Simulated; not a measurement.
# Lattice dynamics of HgSe (model cell, started as layered BN type), part 2 of 2

Task: relax HgSe (model cell, started as layered BN type), then find its harmonic phonons.

DFT PBE, scalar-relativistic, plane waves, PAW; PAW set soft_1.

So far. Step 4 (Relaxing to small forces for the phonons): The forces vanish by symmetry and the pressure is 0.000 GPa, within the tolerances set. The cell now holds 30.40 Å³/atom. The relaxed cell has a = 4.584, c = 6.682 Å (conventional setting).

The structure was built from a prototype and need not be the compound's stable phase.

## Step 5: Linear response at the zone centre

The zone centre comes first: it holds the modes that light can see, as far as symmetry allows. No field response is asked, since the mesh shows no gap.

File input.yaml:

```yaml
crystal:
  lattice:
    - [4.5841897123, 0.0, 0.0]
    - [-2.2920948562, 3.9700247466, 0.0]
    - [0.0, 0.0, 6.681726602]
  atoms:
    - { symbol: Hg, position: [0.3333333333, 0.6666666667, 0.25] }
    - { symbol: Hg, position: [0.6666666667, 0.3333333333, 0.75] }
    - { symbol: Se, position: [0.6666666667, 0.3333333333, 0.25] }
    - { symbol: Se, position: [0.3333333333, 0.6666666667, 0.75] }
kpoints:
  mp_grid: { grid: [12, 12, 6] }
hamiltonian:
  xc: pbe
  pseudopotentials: { kind: paw, paw: { folder: soft_1 } }
scf:
  occupations: { method: methfessel_paxton, width: 0.2 }
output:
  eigenvalues: true
phonons:
  method: dfpt
```

On the command line:

```bash
$ dft run input.yaml --threads 4 --pin off --max-ram 10240MiB --backend cpu --events-out ev --progress --plain --runs-dir out
```

Numbers of over 12 decimals in the logs are rounded to 6 here.

The log of the run:

```text
zone centre: on kpoints.mp_grid the ground state, and the responses unless they are solved on pairs of k-points, stand on 172 of the mesh's 864 k-points, reduced under 4 symmetry operations, with k and −k counted as one. Each operation leaves every solved displacement unchanged or reverses it
[...]
Crystal: 4 atoms, lattice volume = 121.603 Å³
Basis set: ecut = 420 eV, 2393 PW (Γ), exchange–correlation on 64×64×96 points (8 copies of the dense FFT grid, shifted against one another)
Bands: 44, of which v1, the nominal top of the filled ones, is band 36 counted from 1 (35 counted from 0)
Symmetry: 24 space group operations
k-points: 172 of 864 (irreducible under 4 space group operations, time reversal used)
[...]
SCF iter   1: F=—  HF=-38570.013872 eV  |F-HF|=—  |Δ(HF+E_count)|=         —  Δρ=3.03e-2  dr2=8.57e-1  ethr=3.10e-3  ⟨swp⟩=6.9  Hψ=28057  notcnv=0
[...]
SCF iter   9: F=-38569.712011 eV  HF=-38569.712011 eV  |F-HF|=2.18e-11  |Δ(HF+E_count)|=   2.68e-9  S|Δr|=    0.00e0  Δρ=1.04e-7  dr2=5.98e-12  ethr=1.00e-12  ⟨swp⟩=10.7  Hψ=48613  notcnv=0
SCF 1 converged in 9 iterations: F = -38569.712011 eV  dr2 = 5.98e-12
[...]
DFPT response loops at Γ: preconditioner auto → none (partly filled bands, converged f_vac=0.189); β = 0.50; Broyden in place of MSR1
SCF converged after 9 iterations
[...]
Free energy (F): -38569.712011 eV
[...]
Internal energy: -38569.722117 eV  (E = F + TS)
E sigma→0 (E₀):  -38569.714537 eV
Entropy (-TS):   0.010106 eV (2.526 meV/atom)
Fermi energy:    7.222458 eV
[...]
--- Band table (eV; the first three rows and the last of 172) ---
  k-point 0: bands = [... 32 lower, 6.3482, 6.6476, 6.6476, 7.0619, 7.2352, 7.2352, 12.7072, 12.7072, ... 4 higher]
  k-point 1: bands = [... 32 lower, 6.4793, 6.6887, 6.6887, 7.1986, 7.1986, 7.5252, 12.7123, 12.7123, ... 4 higher]
  k-point 2: bands = [... 32 lower, 6.8001, 6.8001, 7.0461, 7.0958, 7.0958, 7.9626, 12.7695, 12.7695, ... 4 higher]
  k-point 171: bands = [... 32 lower, 4.9697, 4.9697, 7.0344, 7.0344, 10.6030, 10.6030, 11.2896, 11.2896, ... 4 higher]
--- Phonons (Γ-DFPT): 4 representative perturbations + reference, on 172 of 864 k-points (Σ response iterations 12) ---
  k mesh reduced under 4 symmetry operations, with k and −k counted as one. Each operation leaves every solved displacement unchanged or reverses it
  ASR residual: 5.612e-5 → 0.000e0 eV/Å²; symmetrization residual: 2.134e-5 eV/Å²
  ASR residual per site (eV/Å²): 5.61e-5 5.61e-5 3.67e-5 3.67e-5
  Γ frequencies (cm⁻¹): -86.29 -25.11 0.00 0.00 0.00 29.52 29.52 41.56 135.89 135.89 137.67 137.67
  non-analytic LO–TO correction: not included (Born effective charges unavailable; polar crystals: no LO–TO splitting at Γ)
```

It took 94 s on 4 threads of Arm Neoverse V2, shared host; peak memory 2.4 GiB; 5.9 min of CPU time.

Reading the cycles: dr2 is the Hartree energy of the density residual (eV), the measure of convergence; HF is the Harris–Foulkes estimate of the energy, which meets the free energy F at convergence.

This step gave:

| Property | Result |
| --- | --- |
| sum-rule residual before enforcement | 5.61e-5 eV/Å² |
| point group | 6/mmm |
| highest optical mode at the zone centre (no LO-TO term) | 137.7 cm⁻¹ |
| lowest optical zone-centre mode | -86.29 cm⁻¹ |

Patterns of degenerate modes are one choice out of their space. The modes at Γ (shares of kinetic energy by element, %) (negative means imaginary):

| mode | frequency (cm⁻¹) | symmetry | Hg % | Se % |
| --- | --- | --- | --- | --- |
| 1 | -86.3 | A2u | 28 | 72 |
| 2 | -25.1 | B1g | 76 | 24 |
| 3 | 0.0 | acoustic | 72 | 28 |
| 4 | 0.0 | acoustic | 72 | 28 |
| 5 | 0.0 | acoustic | 72 | 28 |
| 6 | 29.5 | E2g | 75 | 25 |
| 7 | 29.5 | E2g | 75 | 25 |
| 8 | 41.6 | B1g | 24 | 76 |
| 9 | 135.9 | E1u | 28 | 72 |
| 10 | 135.9 | E1u | 28 | 72 |
| 11 | 137.7 | E2g | 25 | 75 |
| 12 | 137.7 | E2g | 25 | 75 |

Displacements in mode 1 (-86.3 cm⁻¹), the largest set to 1:
```
Hg1  0.00  0.00 -0.39
Hg2  0.00  0.00 -0.39
Se3  0.00  0.00  1.00
Se4  0.00  0.00  1.00
```

Displacements in mode 11 (137.7 cm⁻¹), the largest set to 1:
```
Hg1  0.00 -0.36  0.00
Hg2  0.00  0.36  0.00
Se3  0.00  1.00  0.00
Se4  0.00 -1.00  0.00
```

Before it was imposed, the acoustic sum rule was missed by 5.6e-5 eV/Å². Small misses are needed for a sound result but don't prove that mesh and cutoff are converged. The lowest optical mode is imaginary, 86.3i cm⁻¹, so the energy falls along it.

## Step 6: Phonons on a q mesh

Stability and thermal properties need the whole zone. Linear response on a 3×3×2 q mesh gives force constants as far as a supercell of that size would.

input.yaml, as its differences from that of step 5:

```diff
@@ -21 +21,9 @@
   method: dfpt
+  qmesh: [3, 3, 2]
+  temperatures: { t_max: 1000, t_step: 50 }
+  qpath:
+    path:
+      - [[0.0, 0.0, 0.0], [0.5, 0.0, 0.0], [0.33333333, 0.33333333, 0.0], [0.0, 0.0, 0.0], [0.0, 0.0, 0.5], [0.5, 0.0, 0.5], [0.33333333, 0.33333333, 0.5], [0.0, 0.0, 0.5]]
+      - [[0.5, 0.0, 0.5], [0.5, 0.0, 0.0]]
+      - [[0.33333333, 0.33333333, 0.5], [0.33333333, 0.33333333, 0.0]]
+    npoints: 10
```

The log of the run:

```text
Warning: phonons: the dynamical matrix that this run interpolates holds no multipole term above the dipole-dipole one, and a site of this crystal is no centre of inversion, so its interpolated transverse optical and acoustic branches and sound speeds can stay off near Gamma, and the density of states and the thermodynamics with them. What a run solves at a wave vector of phonons.qpoints, Gamma apart, where the deck admits one, is free of this, and under fd what a larger phonons.supercell samples
[...]
Crystal: 4 atoms, lattice volume = 121.603 Å³
Basis set: ecut = 420 eV, 2393 PW (Γ), exchange–correlation on 64×64×96 points (8 copies of the dense FFT grid, shifted against one another)
Bands: 44, of which v1, the nominal top of the filled ones, is band 36 counted from 1 (35 counted from 0)
Symmetry: 24 space group operations
k-points: 76 of 864
[...]
SCF iter   1: F=—  HF=-38570.013914 eV  |F-HF|=—  |Δ(HF+E_count)|=         —  Δρ=3.03e-2  dr2=8.58e-1  ethr=3.10e-3  ⟨swp⟩=6.9  Hψ=12380  notcnv=0
[...]
SCF iter   9: F=-38569.712011 eV  HF=-38569.712011 eV  |F-HF|=3.64e-11  |Δ(HF+E_count)|=   2.84e-9  S|Δr|=    0.00e0  Δρ=1.06e-7  dr2=6.20e-12  ethr=1.00e-12  ⟨swp⟩=10.6  Hψ=21457  notcnv=0
SCF 1 converged in 9 iterations: F = -38569.712011 eV  dr2 = 6.20e-12
[...]
SCF iter   4: F=-38569.712011 eV  HF=-38569.712011 eV  |F-HF|=0.00e0  |Δ(HF+E_count)|=  7.28e-12  S|Δr|=    0.00e0  Δρ=7.55e-8  dr2=4.51e-12  ethr=1.00e-12  ⟨swp⟩=4.7  Hψ=8641  notcnv=0
SCF 2 converged in 4 iterations: F = -38569.712011 eV  dr2 = 4.51e-12
phonons: the bands overlap, so this run is a metal and interpolates without the dipole-dipole term. If the crystal is really an insulator or semiconductor, its LO-TO splitting is missing
NSCF: frozen V_eff on 76 k-points
[...]
DFPT response loops at q = (0, 0, 0) (fractional): preconditioner auto → none (partly filled bands, converged f_vac=0.189); β = 0.50; Broyden in place of MSR1
[...]
SCF converged after 9 iterations
[...]
Free energy (F): -38569.712011 eV
[...]
Internal energy: -38569.722117 eV  (E = F + TS)
E sigma→0 (E₀):  -38569.714537 eV
Entropy (-TS):   0.010106 eV (2.526 meV/atom)
Fermi energy:    7.222458 eV
[...]
--- Band table (eV; the first three rows and the last of 76) ---
  k-point 0: bands = [... 32 lower, 6.3482, 6.6476, 6.6476, 7.0619, 7.2352, 7.2352, 12.7072, 12.7072, ... 4 higher]
  k-point 1: bands = [... 32 lower, 6.4793, 6.6887, 6.6887, 7.1986, 7.1986, 7.5252, 12.7123, 12.7123, ... 4 higher]
  k-point 2: bands = [... 32 lower, 6.8001, 6.8001, 7.0461, 7.0958, 7.0958, 7.9626, 12.7695, 12.7695, ... 4 higher]
  k-point 75: bands = [... 32 lower, 4.5659, 4.5659, 7.1605, 7.1605, 11.0698, 11.0698, 11.1962, 11.1962, ... 4 higher]
--- Phonons (Γ-DFPT): 4 representative perturbations + reference (Σ response iterations 12) ---
  ASR residual: 5.632e-5 → 0.000e0 eV/Å²; symmetrization residual: 2.139e-5 eV/Å²
  ASR residual per site (eV/Å²): 5.63e-5 5.63e-5 5.06e-5 5.06e-5
[...]
--- Phonons (arbitrary-q DFPT): 6 irreducible q on the 3×3×2 mesh ---
  q = [0.0000, 0.0000, 0.0000] (star 1, of the zone-centre solve; hermiticity 1.06e-5, symmetrization 4.30e-10): -86.29 -25.10 -0.00 -0.00 0.00 29.52 29.52 41.56 135.89 135.89 137.67 137.67
  q = [0.0000, 0.0000, -0.5000] (star 1, 4 solved perturbations in 496 linear systems a pass and spin channel, the states on 172 of 864 k-point pairs; hermiticity 1.42e-5, symmetrization 4.53e-9): -2.84 -2.84 21.66 21.66 21.66 21.66 37.88 37.88 136.69 136.69 136.69 136.69
  q = [0.0000, 0.3333, 0.0000] (star 6, 6 solved perturbations on 312 of 864 k-point pairs; hermiticity 4.16e-6, symmetrization 3.26e-10): -73.78 -19.67 11.97 25.22 29.61 30.13 76.22 79.97 161.22 167.68 170.23 172.64
[...]
sum rule: each row above includes the acoustic sum rule's correction from the zone centre's row sums; it moved no ω² by more than (0.42 cm⁻¹)²
  mesh force constants: q→R imaginary residual 0.00e0; ASR residual 5.632e-5 → 0.000e0 eV/Å²; symmetrization residual 1.155e-14 eV/Å²
  interpolated dispersion: 93 rows × 12 modes
  density of states and harmonic sums: on the 18×18×10 q-mesh, interpolated from the force constants of a 3×3×2 supercell (no non-analytic term)
  largest difference from the sums on the solved wave vectors: F 1.08e-1 eV, S 1.34e-4 and C_V 2.64e-5 eV/K
  zero-point energy: 0.056388 eV/cell   skipped modes (ω ≤ 0): 418, of them read as no rigid motion or as one in doubt: 415 (1.862e0 modes/cell left out, lowest -86.29 cm⁻¹)   left out of the sums: 1.55e-1 of the cell's modes: C_V's classical limit lies that fraction below 3 k_B per atom; for a crystal, a wire or a layer, F and S can be off by more, and a phonons.interpolated_qmesh denser along its periods is the remedy for the sampling
```

It took 12 min on 4 threads; peak memory 3.4 GiB; 48 min of CPU time.

This step gave:

| Property | Result |
| --- | --- |
| sum-rule residual before enforcement | 5.63e-5 eV/Å² |
| lowest frequency on the path | -86.29 cm⁻¹ |
| highest frequency on the path or at a solved wavevector | 194.3 cm⁻¹ |
| lowest mode on the q mesh (acoustic modes at Γ apart) | -86.29 cm⁻¹ |

Frequencies (cm⁻¹) solved at each irreducible wavevector; negative means imaginary. Frequencies by wavevector, by row:

| q in reciprocal lattice units | star | mode 1 | mode 2 | mode 3 | mode 4 | mode 10 | mode 11 | mode 12 |
| --- | --- | --- | --- | --- | --- | --- | --- | --- |
| 0 0 0 | 1 | -86.3 | -25.1 | 0 | 0 | 135.9 | 137.7 | 137.7 |
| 0 0 -0.5 | 1 | -2.8 | -2.8 | 21.7 | 21.7 | 136.7 | 136.7 | 136.7 |
| 0 0.3333 0 | 6 | -73.8 | -19.7 | 12 | 25.2 | 167.7 | 170.2 | 172.6 |
| 0 0.3333 -0.5 | 6 | -40.8 | -40.8 | 17.2 | 17.2 | 166.1 | 169.9 | 169.9 |
| 0.3333 0.3333 0 | 2 | -51.6 | -51.6 | 9.8 | 28.6 | 161 | 182.7 | 194.3 |
| 0.3333 0.3333 -0.5 | 2 | -51.9 | -51.9 | 17.9 | 17.9 | 160.5 | 189.3 | 189.3 |

Interpolated from a 3×3×2 q mesh. The phonon branches at the labelled points (cm⁻¹):

| point | branch 1 | branch 2 | branch 3 | branch 4 | branch 9 | branch 10 | branch 11 | branch 12 |
| --- | --- | --- | --- | --- | --- | --- | --- | --- |
| Γ | -86 | -25 | 0 | 0 | 136 | 136 | 138 | 138 |
| halfway | -79 | -10 | 11 | 20 | 154 | 160 | 161 | 164 |
| M | -65 | -37 | 11 | 30 | 167 | 173 | 178 | 179 |
| halfway | -61 | -41 | 10 | 29 | 163 | 167 | 179 | 190 |
| K | -52 | -52 | 10 | 29 | 161 | 161 | 183 | 194 |
| halfway | -77 | -13 | 13 | 23 | 160 | 160 | 164 | 172 |
| Γ | -86 | -25 | 0 | 0 | 136 | 136 | 138 | 138 |
| halfway | -66 | 12 | 12 | 12 | 136 | 136 | 137 | 137 |
| A | -3 | -3 | 22 | 22 | 137 | 137 | 137 | 137 |
| halfway | -32 | -32 | 20 | 20 | 158 | 158 | 162 | 162 |
| L | -48 | -48 | 14 | 14 | 173 | 173 | 175 | 175 |
| halfway | -50 | -50 | 16 | 16 | 164 | 164 | 185 | 185 |
| H | -52 | -52 | 18 | 18 | 160 | 160 | 189 | 189 |
| halfway | -37 | -37 | 16 | 16 | 160 | 160 | 168 | 168 |
| A | -3 | -3 | 22 | 22 | 137 | 137 | 137 | 137 |
| jump to L | -48 | -48 | 14 | 14 | 173 | 173 | 175 | 175 |
| halfway | -59 | -37 | 15 | 21 | 169 | 174 | 176 | 178 |
| M | -65 | -37 | 11 | 30 | 167 | 173 | 178 | 179 |
| jump to H | -52 | -52 | 18 | 18 | 160 | 160 | 189 | 189 |
| halfway | -51 | -51 | 15 | 24 | 161 | 161 | 185 | 193 |
| K | -52 | -52 | 10 | 29 | 161 | 161 | 183 | 194 |

Tetrahedra on a 18×18×10 mesh, mean over bins of 5 cm-1. Interpolated from a 3×3×2 q mesh. Phonon density of states against wavenumber; read off at these points:

wavenumber (cm⁻¹), phonon density of states (1/cm⁻¹/cell) and a bar:
```
      -88      0.000 
      -72      0.018 ##
      -62      0.037 ####
      -48      0.032 ####
      -32      0.024 ###
      -22      0.015 ##
       -8      0.011 #
        8      0.018 ##
       18      0.183 ######################
       28      0.252 ##############################
       32      0.070 ########
       48      0.014 ##
       58      0.016 ##
       72      0.025 ###
       88      0.059 #######
       92      0.129 ###############
       98      0.003 
      112      0.000 
      128      0.000 
      138      0.016 ##
      152      0.046 ######
      162      0.204 ########################
      168      0.120 ##############
      178      0.081 ##########
      192      0.014 ##
```

The partial phonon density of states has structure finer than the step of the table below, so its rows give means over 10 cm⁻¹, whole bins alone (the curve runs from -96.3 to 210 cm⁻¹). Peaks (cm⁻¹: height): Hg 17.4: 0.153, 29.0: 0.154, 92.6: 0.108, 163.9: 0.0200; Se -55.8: 0.0346, 29.0: 0.0687, 163.9: 0.170.

Phonopy on the run's constants, 15x15x9 mesh, Gaussian sigma 2.2 cm-1. Interpolated from a 3×3×2 q mesh. Partial phonon density of states against wavenumber; means over each step; values in 1/cm⁻¹/cell:

| wavenumber (cm⁻¹) | Hg | Se |
| --- | --- | --- |
| -90 | 2.2e-4 | 5.4e-4 |
| -80 | 0.00278 | 0.00675 |
| -70 | 0.00701 | 0.0164 |
| -60 | 0.00883 | 0.0261 |
| -50 | 0.00463 | 0.0291 |
| -40 | 0.00733 | 0.0250 |
| -30 | 0.00775 | 0.0142 |
| -20 | 0.00814 | 0.00622 |
| -10 | 0.00955 | 0.00321 |
| 0 | 0.00382 | 7.3e-4 |
| 10 | 0.0667 | 0.0115 |
| 20 | 0.138 | 0.0370 |
| 30 | 0.104 | 0.0503 |
| 40 | 0.00882 | 0.0105 |
| 50 | 0.0107 | 0.00355 |
| 60 | 0.0144 | 0.00292 |
| 70 | 0.0199 | 0.00307 |
| 80 | 0.0316 | 0.00320 |
| 90 | 0.0775 | 0.00293 |
| 100 | 0.0141 | 2.8e-4 |
| 110 | 0 | 0 |
| 120 | 0 | 0 |
| 130 | 2.5e-4 | 6.9e-4 |
| 140 | 0.00595 | 0.0182 |
| 150 | 0.00908 | 0.0335 |
| 160 | 0.0154 | 0.109 |
| 170 | 0.0120 | 0.0992 |
| 180 | 0.00767 | 0.0622 |
| 190 | 0.00310 | 0.0232 |
| 200 | 1.0e-4 | 7.6e-4 |

Symmetry leaves 6 wavevectors to solve. The lowest mode among them, the acoustic zeros apart, lies at Γ and is imaginary, 86.3i cm⁻¹, so the energy falls along it.

## Step 7: Isotope substitution

An isotope changes the mass and not the force constants, so no new electronic calculation is needed; the shifts show which modes move this element.

The same force constants with the mass of Se changed from 78.971 to 81.917 u (phonopy, no LO-TO term). Both lists are sorted by frequency; levels can cross, so a row need not hold one and the same mode. Modes under 3 cm⁻¹ are left out. Isotope shifts, by row, the first 40 of 43 rows:

| q | rank | natural mass (cm⁻¹) | changed mass (cm⁻¹) |
| --- | --- | --- | --- |
| 0 0 0 | 1 | -86.29 | -85.17 |
| 0 0 0 | 2 | -25.1 | -24.99 |
| 0 0 0 | 6 | 29.52 | 29.39 |
| 0 0 0 | 7 | 29.52 | 29.39 |
| 0 0 0 | 8 | 41.56 | 40.99 |
| 0 0 0 | 9 | 135.9 | 134.1 |
| 0 0 0 | 10 | 135.9 | 134.1 |
| 0 0 0 | 11 | 137.7 | 135.8 |
| 0 0 0 | 12 | 137.7 | 135.8 |
| 0 0 -0.5 | 3 | 21.66 | 21.56 |
| 0 0 -0.5 | 4 | 21.66 | 21.56 |
| 0 0 -0.5 | 5 | 21.66 | 21.56 |
| 0 0 -0.5 | 6 | 21.66 | 21.56 |
| 0 0 -0.5 | 7 | 37.88 | 37.31 |
| 0 0 -0.5 | 8 | 37.88 | 37.31 |
| 0 0 -0.5 | 9 | 136.7 | 134.9 |
| 0 0 -0.5 | 10 | 136.7 | 134.9 |
| 0 0 -0.5 | 11 | 136.7 | 134.9 |
| 0 0 -0.5 | 12 | 136.7 | 134.9 |
| 0 0.3333 0 | 1 | -73.78 | -72.86 |
| 0 0.3333 0 | 2 | -19.67 | -19.6 |
| 0 0.3333 0 | 3 | 11.97 | 11.93 |
| 0 0.3333 0 | 4 | 25.22 | 25.07 |
| 0 0.3333 0 | 5 | 29.61 | 29.17 |
| 0 0.3333 0 | 6 | 30.13 | 30.04 |
| 0 0.3333 0 | 7 | 76.22 | 76.05 |
| 0 0.3333 0 | 8 | 79.97 | 79.85 |
| 0 0.3333 0 | 9 | 161.2 | 158.8 |
| 0 0.3333 0 | 10 | 167.7 | 165 |
| 0 0.3333 0 | 11 | 170.2 | 167.6 |
| 0 0.3333 0 | 12 | 172.6 | 169.8 |
| 0 0.3333 -0.5 | 1 | -40.8 | -40.13 |
| 0 0.3333 -0.5 | 2 | -40.8 | -40.13 |
| 0 0.3333 -0.5 | 3 | 17.23 | 17.2 |
| 0 0.3333 -0.5 | 4 | 17.23 | 17.2 |
| 0 0.3333 -0.5 | 5 | 23.82 | 23.74 |
| 0 0.3333 -0.5 | 6 | 23.82 | 23.74 |
| 0 0.3333 -0.5 | 7 | 81.1 | 80.96 |
| 0 0.3333 -0.5 | 8 | 81.1 | 80.96 |
| 0 0.3333 -0.5 | 9 | 166.1 | 163.7 |

A mode of this element alone would shift by -1.81 %. The highest zone-centre frequency without the field goes from 137.7 to 135.8 cm⁻¹ (-1.4 %).

## Step 8: Results

| Quantity | Value |
| --- | --- |
| space group after relaxation (within 0.01 Å) | P6_3/mmc |
| volume per atom | 30.4 Å³ |
| electronic character | no gap on this mesh |
| highest optical mode at the zone centre (no LO-TO term) | 138 cm⁻¹ |
| lowest optical zone-centre mode | -86.3 cm⁻¹ |
| lowest mode on the q mesh (acoustic modes at Γ apart) | -86.3 cm⁻¹ |
| highest frequency on the path or at a solved wavevector | 194 cm⁻¹ |
| imaginary modes on the 3×3×2 q mesh | yes |

Modes are clearly imaginary (beyond 10i cm⁻¹) at 5 of the 6 irreducible wavevectors, most at Γ (86.3i cm⁻¹), so this structure is not a minimum of the energy. The optical modes at Γ span -86 to 138 cm⁻¹ (negative means imaginary). The highest mode in this list at Γ, 137.7 cm⁻¹, is mostly motion of Se (75 % of the kinetic energy). With no gap, or one that is small against the smearing, the frequencies hang on the k mesh and the smearing, most of all near Kohn anomalies. A semilocal functional can close a gap that the real compound would have, so the metallic treatment may be an artefact of the level. Spin-orbit coupling is left out, which can matter for the heavy elements here. The starting cell was built on a prototype and not taken from a measurement, so the phase need not exist. These are harmonic frequencies at zero temperature: anharmonic shifts, linewidths and thermal expansion are left out.

[Logs are printed without paths, hosts, clocks, repeated set-up lines and the standing remarks that a program may print on its own settings, such as how far it seeks lower states.]

[Hosts, paths, dates, database ids (printed as entryN), source tags and the programs' standing remarks are cut or masked in the printed files.]
